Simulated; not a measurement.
**GeSe (model cell, started as NiAs type): phonons and vibrational spectra**

Aim: the vibrations of GeSe (model cell, started as NiAs type), their spectra, and whether the structure is stable.

Main program and level: unnamed code; DFT PBEsol, scalar-relativistic, plane waves, PAW; PAW set soft_1.

Report form: the programs' logs are mostly left out.

The structure was built from a prototype and need not be the compound's stable phase.

### 1. Set-up

The structure is hexagonal, space group P6_3/mmc (No. 194). Conventional cell: a = 3.951 Å, b = 3.951 Å, c = 6.321 Å, α = 90.00°, β = 90.00°, γ = 120.00°. Nearest to Ge lie 6 Se at 2.77 Å. Nearest to Se lie 6 Ge at 2.77 Å. Farther neighbours and most contacts between anions are not listed.

### 2. Bringing the structure to rest

The cell and atoms are relaxed, since residual forces and stress would shift the frequencies.

input.yaml reads:

```yaml
crystal:
  lattice:
    - [3.95075, 0.0, 0.0]
    - [-1.97537, 3.42145, 0.0]
    - [0.0, 0.0, 6.3212]
  atoms:
    - { symbol: Ge, position: [0.0, 0.0, 0.0] }
    - { symbol: Ge, position: [0.0, 0.0, 0.5] }
    - { symbol: Se, position: [0.333333, 0.666667, 0.25] }
    - { symbol: Se, position: [0.666667, 0.333333, 0.75] }
kpoints:
  mp_grid: { grid: [12, 12, 8] }
hamiltonian:
  xc: pbesol
  pseudopotentials: { kind: paw, paw: { folder: soft_1 }, xc_functional: pbe }
scf:
  occupations: { method: gaussian, width: 0.1 }
output:
  forces: true
  stress: true
  eigenvalues: true
relax:
  adjacent_minimum: "off"
  f_tol: 0.005
  max_steps: 80
  cell: { stress_tol: 0.05 }
```

Command:

```console
dft run input.yaml --threads 4 --pin off --max-ram 10240MiB --backend cpu --events-out ev --progress --plain --runs-dir out
```

Run time: 32 s. Hardware: 4 threads of Arm Neoverse V1, shared host; peak memory 0.57 GiB.

The steps of the relaxation:

| step | energy less that of the first step (eV) | largest force component (eV/Å) | pressure (GPa) | volume (Å³) |
| --- | --- | --- | --- | --- |
| 1 | 0.0000 | 0.0000 | 2.91 | 85.45 |
| 2 | -0.0832 | 0.0000 | -0.78 | 89.94 |
| 3 | -0.1155 | 0.0000 | -0.45 | 88.74 |
| 4 | -0.1192 | 0.0000 | -0.08 | 87.78 |
| 5 | -0.1193 | 0.0000 | 0.01 | 87.66 |
| 6* | -0.1199 | 0.0000 | 0.02 | 87.66 |
| 7 | -0.1200 | 0.0000 | 0.00 | 87.68 |
| 8* | -0.1200 | 0.0000 | 0.00 | 87.68 |

Relaxation steps marked * repeat the geometry before them on a plane-wave basis chosen anew for their cell, so energy and pressure can jump there.

Forces are held to the 24 operations that the run works with; a distortion that breaks them can't arise in this run.

| conventional cell, symmetrised | before | after | change |
| --- | --- | --- | --- |
| a (Å) | 3.951 | 3.832 | -3.0 % |
| b (Å) | 3.951 | 3.832 | -3.0 % |
| c (Å) | 6.321 | 6.895 | +9.1 % |
| volume (Å³/atom) | 21.36 | 21.92 | +2.6 % |

The relaxed structure:

```cif
data_structure
_symmetry_space_group_name_H-M 'P 1'
_symmetry_Int_Tables_number 1
_cell_length_a 3.8318
_cell_length_b 3.8318
_cell_length_c 6.8953
_cell_angle_alpha 90.000
_cell_angle_beta 90.000
_cell_angle_gamma 120.000
_cell_volume 87.68
loop_
_atom_site_label
_atom_site_type_symbol
_atom_site_fract_x
_atom_site_fract_y
_atom_site_fract_z
_atom_site_occupancy
Ge1 Ge 0.00000 0.00000 0.00000 1
Ge2 Ge 0.00000 0.00000 0.50000 1
Se3 Se 0.33333 0.66667 0.25000 1
Se4 Se 0.66667 0.33333 0.75000 1
```

Numbers from this step:

| Property | Result |
| --- | --- |
| pressure | 8.49e-4 GPa |
| volume per atom | 21.92 Å³ |
| gap on the k-mesh | 0 eV |

In this step the volume went from 21.36 to 21.92 Å³/atom.

### 3. Relaxing to small forces for the phonons

Phonons need a cell at rest on their own settings, so the relaxation is repeated with tight tolerances on forces and stress on the k mesh and occupations of the first response run.

input.yaml, the sections that differ from step 2:

```yaml
crystal:
  lattice:
    - [3.8318025863, -2.7998e-06, 0.0]
    - [-1.9158988684, 3.3184397819, 0.0]
    - [0.0, 0.0, 6.8953235149]
  atoms:
    - { symbol: Ge, position: [0.0, 0.0, 0.0] }
    - { symbol: Ge, position: [0.0, 0.0, 0.5] }
    - { symbol: Se, position: [0.3333333333, 0.6666666667, 0.25] }
    - { symbol: Se, position: [0.6666666667, 0.3333333333, 0.75] }
scf:
  occupations: { method: methfessel_paxton, width: 0.2 }
relax:
  adjacent_minimum: "off"
  f_tol: 0.001
  max_steps: 60
  cell: { stress_tol: 0.01 }
# kpoints, hamiltonian, output: as in step 2
```

Wall time 16 s (4 threads); peak memory 0.57 GiB; 60 s of CPU time.

Little changed from the start: no atom moved by 0.005 Å and no cell edge by 0.1 %.

This step gave:

```
pressure        : 0.002189 GPa
volume per atom : 21.93 Å³
```

The forces vanish by symmetry and the pressure is 0.002 GPa, within the tolerances set. The cell now holds 21.93 Å³/atom.

### 4. Linear response at the zone centre

The zone centre comes first: it holds the modes that light can see, as far as symmetry allows. No field response is asked, since the mesh shows no gap.

input.yaml, the sections that differ from step 3:

```yaml
crystal:
  lattice:
    - [3.8334264189, -2.801e-06, 0.0]
    - [-1.9167107837, 3.3198460628, 0.0]
    - [0.0, 0.0, 6.892626447]
  atoms:
    - { symbol: Ge, position: [0.0, 0.0, 0.0] }
    - { symbol: Ge, position: [0.0, 0.0, 0.5] }
    - { symbol: Se, position: [0.3333333333, 0.6666666667, 0.25] }
    - { symbol: Se, position: [0.6666666667, 0.3333333333, 0.75] }
output:
  eigenvalues: true
phonons:
  method: dfpt
# kpoints, hamiltonian, scf: as in step 3
# relax: removed
```

Wall time 2.4 min (4 threads); peak memory 3.2 GiB; 9.1 min of CPU time.

Numbers from this step:

| Quantity | Value |
| --- | --- |
| sum-rule residual before enforcement | 6.30e-5 eV/Å² |
| point group | 6/mmm |
| highest optical mode at the zone centre (no LO-TO term) | 196.5 cm⁻¹ |
| lowest optical zone-centre mode | -90.35 cm⁻¹ |

Patterns of degenerate modes are one choice out of their space. The modes at Γ (shares of kinetic energy by element, %) (negative means imaginary):

| mode | frequency (cm⁻¹) | symmetry | Ge % | Se % |
| --- | --- | --- | --- | --- |
| 1 | -90.3 | A2u | 52 | 48 |
| 2 | 0.0 | acoustic | 48 | 52 |
| 3 | 0.0 | acoustic | 48 | 52 |
| 4 | 0.0 | acoustic | 48 | 52 |
| 5 | 63.2 | E2u | 100 | 0 |
| 6 | 63.2 | E2u | 100 | 0 |
| 7 | 92.9 | E1u | 52 | 48 |
| 8 | 92.9 | E1u | 52 | 48 |
| 9 | 119.3 | E2g | 0 | 100 |
| 10 | 119.3 | E2g | 0 | 100 |
| 11 | 146.0 | B1g | 0 | 100 |
| 12 | 196.5 | B2u | 100 | 0 |

Displacements in mode 1 (-90.3 cm⁻¹), the largest set to 1:
```
Ge1  0.00  0.00  1.00
Ge2  0.00  0.00  1.00
Se3  0.00  0.00 -0.92
Se4  0.00  0.00 -0.92
```

Displacements in mode 11 (146.0 cm⁻¹), the largest set to 1:
```
Ge1  0.00  0.00  0.00
Ge2  0.00  0.00  0.00
Se3  0.00  0.00 -1.00
Se4  0.00  0.00  1.00
```

Before it was imposed, the acoustic sum rule was missed by 6.3e-5 eV/Å². Small misses are needed for a sound result but don't prove that mesh and cutoff are converged. The lowest optical mode is imaginary, 90.3i cm⁻¹, so the energy falls along it.

### 5. Phonons on a q mesh

Stability and thermal properties need the whole zone. Linear response on a 3×3×2 q mesh gives force constants as far as a supercell of that size would.

input.yaml: that of step 4 with these lines changed.

```diff
@@ -21 +21,9 @@
   method: dfpt
+  qmesh: [3, 3, 2]
+  temperatures: { t_max: 1000, t_step: 50 }
+  qpath:
+    path:
+      - [[0.0, 0.0, 0.0], [0.5, 0.0, 0.0], [0.33333333, 0.33333333, 0.0], [0.0, 0.0, 0.0], [0.0, 0.0, 0.5], [0.5, 0.0, 0.5], [0.33333333, 0.33333333, 0.5], [0.0, 0.0, 0.5]]
+      - [[0.5, 0.0, 0.5], [0.5, 0.0, 0.0]]
+      - [[0.33333333, 0.33333333, 0.5], [0.33333333, 0.33333333, 0.0]]
+    npoints: 10
```

Elapsed: 30 min, on 4 threads; peak memory 6.8 GiB; 1.9 h of CPU time.

Numbers from this step:

```
sum-rule residual before enforcement                    : 9.82e-6 eV/Å²
lowest frequency on the path                            : -90.35 cm⁻¹
highest frequency on the path or at a solved wavevector : 208 cm⁻¹
lowest mode on the q mesh (acoustic modes at Γ apart)   : -90.35 cm⁻¹
```

Frequencies (cm⁻¹) solved at each irreducible wavevector; negative means imaginary. Frequencies by wavevector, by row:

```
q in reciprocal lattice units  star  mode 1  mode 2  mode 3  mode 4  mode 10  mode 11  mode 12
                        0 0 0     1   -90.3       0       0       0    119.3    146.1    196.5
                     0 0 -0.5     1    56.9    56.9    56.9    56.9    107.2    185.1    185.1
                   0 0.3333 0     6   -46.4    45.6      58      73      127      133    173.1
                0 0.3333 -0.5     6    65.5    65.5    68.2    68.2    129.9    147.1    147.1
              0.3333 0.3333 0     2    40.5      62    83.2    83.2    126.2    132.5    132.5
           0.3333 0.3333 -0.5     2    -6.5    -6.5    69.7    69.7    131.9      133      133
```

Interpolated from a 3×3×2 q mesh. The phonon branches at the labelled points (cm⁻¹):

```
    point  branch 1  branch 2  branch 3  branch 4  branch 9  branch 10  branch 11  branch 12
        Γ       -90         0         0         0       119        119        146        196
  halfway       -45        41        55        78       119        121        141        170
        M       -64        44        46        62       125        144        149        174
  halfway       -16        55        68        78       126        130        142        158
        K        40        62        83        83       107        126        132        132
  halfway       -26        45        67        78       105        118        153        155
        Γ       -90         0         0         0       119        119        146        196
  halfway        35        35        55        63       116        116        126        208
        A        57        57        57        57       107        107        185        185
  halfway        57        57        64        64       129        129        151        151
        L        58        58        65        65       122        122        144        144
  halfway        55        55        64        64       122        122        140        140
        H        -6        -6        70        70       132        132        133        133
  halfway        45        45        74        74       130        130        145        145
        A        57        57        57        57       107        107        185        185
jump to L        58        58        65        65       122        122        144        144
  halfway        33        51        52        80       122        124        142        171
        M       -64        44        46        62       125        144        149        174
jump to H        -6        -6        70        70       132        132        133        133
  halfway        54        64        64        76       117        125        139        139
        K        40        62        83        83       107        126        132        132
```

Tetrahedra on a 21×21×10 mesh, mean over bins of 5 cm-1. Interpolated from a 3×3×2 q mesh. Table of phonon density of states by wavenumber; read off at these points:

```
wavenumber (cm⁻¹)  phonon density of states (1/cm⁻¹/cell)
              -92                                       0
              -82                                  2.6e-4
              -72                                  6.1e-4
              -62                                 0.00101
              -52                                 0.00295
              -42                                 0.00465
              -32                                 0.00504
              -22                                 0.00374
               -8                                 0.00327
                2                                 0.00405
               12                                 0.00537
               22                                 0.00926
               32                                  0.0183
               42                                  0.0509
               48                                   0.102
               52                                  0.0777
               62                                  0.0936
               72                                   0.110
               78                                   0.127
               82                                   0.107
               92                                   0.110
              102                                  0.0934
              108                                   0.111
              112                                  0.0913
              122                                   0.128
              138                                  0.0905
              148                                  0.0362
              158                                  0.0284
              168                                  0.0282
              178                                 0.00621
              188                                 0.00472
              198                                 0.00331
              208                                  3.0e-4
```

The partial phonon density of states has structure finer than the step of the table below, so its rows give means over 10 cm⁻¹, whole bins alone (the curve runs from -100 to 223 cm⁻¹). Peaks (cm⁻¹: height): Ge 68.6: 0.0817, 137.8: 0.0379; Se 46.2: 0.0360, 119.5: 0.101.

Phonopy on the run's constants, 17x17x9 mesh, Gaussian sigma 2.3 cm-1. Interpolated from a 3×3×2 q mesh. Table of partial phonon density of states by wavenumber; means over each step; values in 1/cm⁻¹/cell:

```
wavenumber (cm⁻¹)       Ge       Se
              -90   1.0e-4   8.5e-5
              -80   2.1e-4   1.4e-4
              -70   4.0e-4   3.0e-4
              -60  0.00132   8.5e-4
              -50  0.00266  0.00140
              -40  0.00400  0.00118
              -30  0.00517   8.2e-4
              -20  0.00245   2.1e-4
              -10  0.00166   9.0e-5
                0  0.00111   7.3e-4
               10  0.00249  0.00152
               20  0.00546  0.00396
               30  0.00965  0.00625
               40   0.0301   0.0165
               50   0.0492   0.0308
               60   0.0629   0.0241
               70   0.0790   0.0339
               80   0.0723   0.0406
               90   0.0564   0.0546
              100   0.0295   0.0655
              110   0.0237   0.0753
              120   0.0221   0.0954
              130   0.0245   0.0842
              140   0.0331   0.0415
              150   0.0253  0.00974
              160   0.0220  0.00482
              170   0.0205  0.00359
              180  0.00614   8.4e-4
              190  0.00393   5.5e-4
              200  0.00221   4.0e-4
              210   3.1e-4   7.6e-5
```

Symmetry leaves 6 wavevectors to solve. The lowest mode among them, the acoustic zeros apart, lies at Γ and is imaginary, 90.3i cm⁻¹, so the energy falls along it.

### 6. Another isotope, element Ge, natural mass 72.63 amu

An isotope changes the mass and not the force constants, so no new electronic calculation is needed; the shifts show which modes move this element.

The same force constants with the mass of Ge changed from 72.630 to 75.921 u (phonopy, no LO-TO term). Both lists are sorted by frequency; levels can cross, so a row need not hold one and the same mode. Modes under 3 cm⁻¹ are left out. Isotope shifts, by row, the first 40 of 45 rows:

```
            q  rank  natural mass (cm⁻¹)  changed mass (cm⁻¹)
        0 0 0     1               -90.35               -89.32
        0 0 0     5                63.24                61.85
        0 0 0     6                63.24                61.85
        0 0 0     7                92.88                91.83
        0 0 0     8                92.88                91.83
        0 0 0     9                119.3                119.3
        0 0 0    10                119.3                119.3
        0 0 0    11                146.1                146.1
        0 0 0    12                196.5                192.2
     0 0 -0.5     1                56.94                55.92
     0 0 -0.5     2                56.94                55.92
     0 0 -0.5     3                56.94                55.92
     0 0 -0.5     4                56.94                55.92
     0 0 -0.5     5                99.67                99.09
     0 0 -0.5     6                99.67                99.09
     0 0 -0.5     7                107.2                106.7
     0 0 -0.5     8                107.2                106.7
     0 0 -0.5     9                107.2                106.7
     0 0 -0.5    10                107.2                106.7
     0 0 -0.5    11                185.1                182.1
     0 0 -0.5    12                185.1                182.1
   0 0.3333 0     1               -46.41               -45.57
   0 0.3333 0     2                45.63                44.87
   0 0.3333 0     3                58.01                57.45
   0 0.3333 0     4                72.97                72.59
   0 0.3333 0     5                83.98                82.65
   0 0.3333 0     6                85.16                 83.3
   0 0.3333 0     7                96.91                 96.8
   0 0.3333 0     8                108.5                107.1
   0 0.3333 0     9                  123                  123
   0 0.3333 0    10                  127                126.9
   0 0.3333 0    11                  133                131.1
   0 0.3333 0    12                173.1                170.3
0 0.3333 -0.5     1                65.47                64.26
0 0.3333 -0.5     2                65.47                64.26
0 0.3333 -0.5     3                68.17                67.24
0 0.3333 -0.5     4                68.17                67.24
0 0.3333 -0.5     5                79.87                79.01
0 0.3333 -0.5     6                79.87                79.01
0 0.3333 -0.5     7                109.3                  109
```

A mode of this element alone would shift by -2.19 %. The highest zone-centre frequency without the field goes from 196.5 to 192.2 cm⁻¹ (-2.2 %).

### 7. Another isotope, element Se, natural mass 78.971 amu

The same for Se, from 78.97 to 81.92 u.

The same force constants with the mass of Se changed from 78.971 to 81.917 u (phonopy, no LO-TO term). Both lists are sorted by frequency; levels can cross, so a row need not hold one and the same mode. Modes under 3 cm⁻¹ are left out. Isotope shifts, by row, the first 40 of 45 rows:

```csv
q,rank,natural mass (cm⁻¹),changed mass (cm⁻¹)
0 0 0,1,-90.35,-89.57
0 0 0,5,63.24,63.24
0 0 0,6,63.24,63.24
0 0 0,7,92.88,92.08
0 0 0,8,92.88,92.08
0 0 0,9,119.3,117.2
0 0 0,10,119.3,117.2
0 0 0,11,146.1,143.4
0 0 0,12,196.5,196.5
0 0 -0.5,1,56.94,56.74
0 0 -0.5,2,56.94,56.74
0 0 -0.5,3,56.94,56.74
0 0 -0.5,4,56.94,56.74
0 0 -0.5,5,99.67,98.31
0 0 -0.5,6,99.67,98.31
0 0 -0.5,7,107.2,105.6
0 0 -0.5,8,107.2,105.6
0 0 -0.5,9,107.2,105.6
0 0 -0.5,10,107.2,105.6
0 0 -0.5,11,185.1,184.3
0 0 -0.5,12,185.1,184.3
0 0.3333 0,1,-46.41,-46.25
0 0.3333 0,2,45.63,45.41
0 0.3333 0,3,58.01,57.4
0 0.3333 0,4,72.97,71.99
0 0.3333 0,5,83.98,83.57
0 0.3333 0,6,85.16,85.16
0 0.3333 0,7,96.91,95.22
0 0.3333 0,8,108.5,107.6
0 0.3333 0,9,123,120.8
0 0.3333 0,10,127,124.7
0 0.3333 0,11,133,132.1
0 0.3333 0,12,173.1,172.4
0 0.3333 -0.5,1,65.47,65.26
0 0.3333 -0.5,2,65.47,65.26
0 0.3333 -0.5,3,68.17,67.63
0 0.3333 -0.5,4,68.17,67.63
0 0.3333 -0.5,5,79.87,79.18
0 0.3333 -0.5,6,79.87,79.18
0 0.3333 -0.5,7,109.3,107.7
```

A mode of this element alone would shift by -1.81 %. The highest zone-centre frequency without the field goes from 196.5 to 196.5 cm⁻¹ (+0.0 %).

### 8. Outcome

| Property | Result |
| --- | --- |
| space group after relaxation (within 0.01 Å) | P6_3/mmc |
| volume per atom | 21.9 Å³ |
| electronic character | no gap on this mesh |
| highest optical mode at the zone centre (no LO-TO term) | 196 cm⁻¹ |
| lowest optical zone-centre mode | -90.3 cm⁻¹ |
| lowest mode on the q mesh (acoustic modes at Γ apart) | -90.3 cm⁻¹ |
| highest frequency on the path or at a solved wavevector | 208 cm⁻¹ |
| imaginary modes on the 3×3×2 q mesh | yes |

Modes are clearly imaginary (beyond 10i cm⁻¹) at 2 of the 6 irreducible wavevectors, most at Γ (90.3i cm⁻¹), so this structure is not a minimum of the energy. The optical modes at Γ span -90 to 196 cm⁻¹ (negative means imaginary). The highest mode in this list at Γ, 196.5 cm⁻¹, is mostly motion of Ge (100 % of the kinetic energy). With no gap, or one that is small against the smearing, the frequencies hang on the k mesh and the smearing, most of all near Kohn anomalies. The PAW files were made for PBE and serve the other functionals too. The starting cell was built on a prototype and not taken from a measurement, so the phase need not exist. These are harmonic frequencies at zero temperature: anharmonic shifts, linewidths and thermal expansion are left out.

[Logs are printed without paths, hosts, clocks, repeated set-up lines and the standing remarks that a program may print on its own settings, such as how far it seeks lower states.]

[Hosts, paths, dates, database ids (printed as entryN), source tags and the programs' standing remarks are cut or masked in the printed files.]
